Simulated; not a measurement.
# Calculated records

### 1T-SnSTe bilayer (AA) in a perpendicular field

The cell holds 6 atoms: 2 Te, 2 Sn and 2 S. Cell: a = 3.886 Å, b = 3.886 Å, c = 27.621 Å, α = 90.0°, β = 90.0°, γ = 120.0°. Regions: layer 1: 1T-SnSTe, 3 atoms (1 Te, 1 Sn and 1 S); layer 2: 1T-SnSTe, 3 atoms (1 Te, 1 Sn and 1 S). Vacuum lies along c.

```
method                                        : plane-wave DFT, r2SCAN-D4, built-in PAW (and 2 further levels or steps)
program                                       : unnamed code
settings of one run                           : cutoff 500 eV, 12×12×1 k-mesh, smearing width 0.02585 eV, 2 layers, stack 1T-SnSTe bilayer (AA), PAW set soft 2
cost                                          : 11 runs, 10 min in all on 4 threads of Arm Neoverse V2, shared host (the runs of this entry)
notes                                         : The program’s warnings: xc potential rough in thin density. There is no gap over 0.03 eV, with or without the field. Spin-orbit coupling is left out, which matters for the bands of elements this heavy.
gap without field                             : none
work function, upper face                     : 5.76 eV
step between the vacuum levels                : 0.786 eV
equivalent conductor thickness, atoms held    : 11.6 Å
equivalent conductor thickness, atoms relaxed : 11.8 Å
```

The induced dipole equals that of a perfect conductor 11.63 Å thick, while the outer atoms lie 9.62 Å apart. The two faces differ: the vacuum level above lies 0.79 eV higher than the one below.

[Logs are printed without paths, hosts, clocks, repeated set-up lines and the standing remarks that a program may print on its own settings, such as how far it seeks lower states.]

[Hosts, paths, dates, database ids (printed as entryN), source tags and the programs' standing remarks are cut or masked in the printed files.]

[Maps of the electrostatic potential energy from the program leave out the sawtooth potential of an applied field or a dipole correction, so their vacuum need not be flat; planar profiles and work functions include it.]
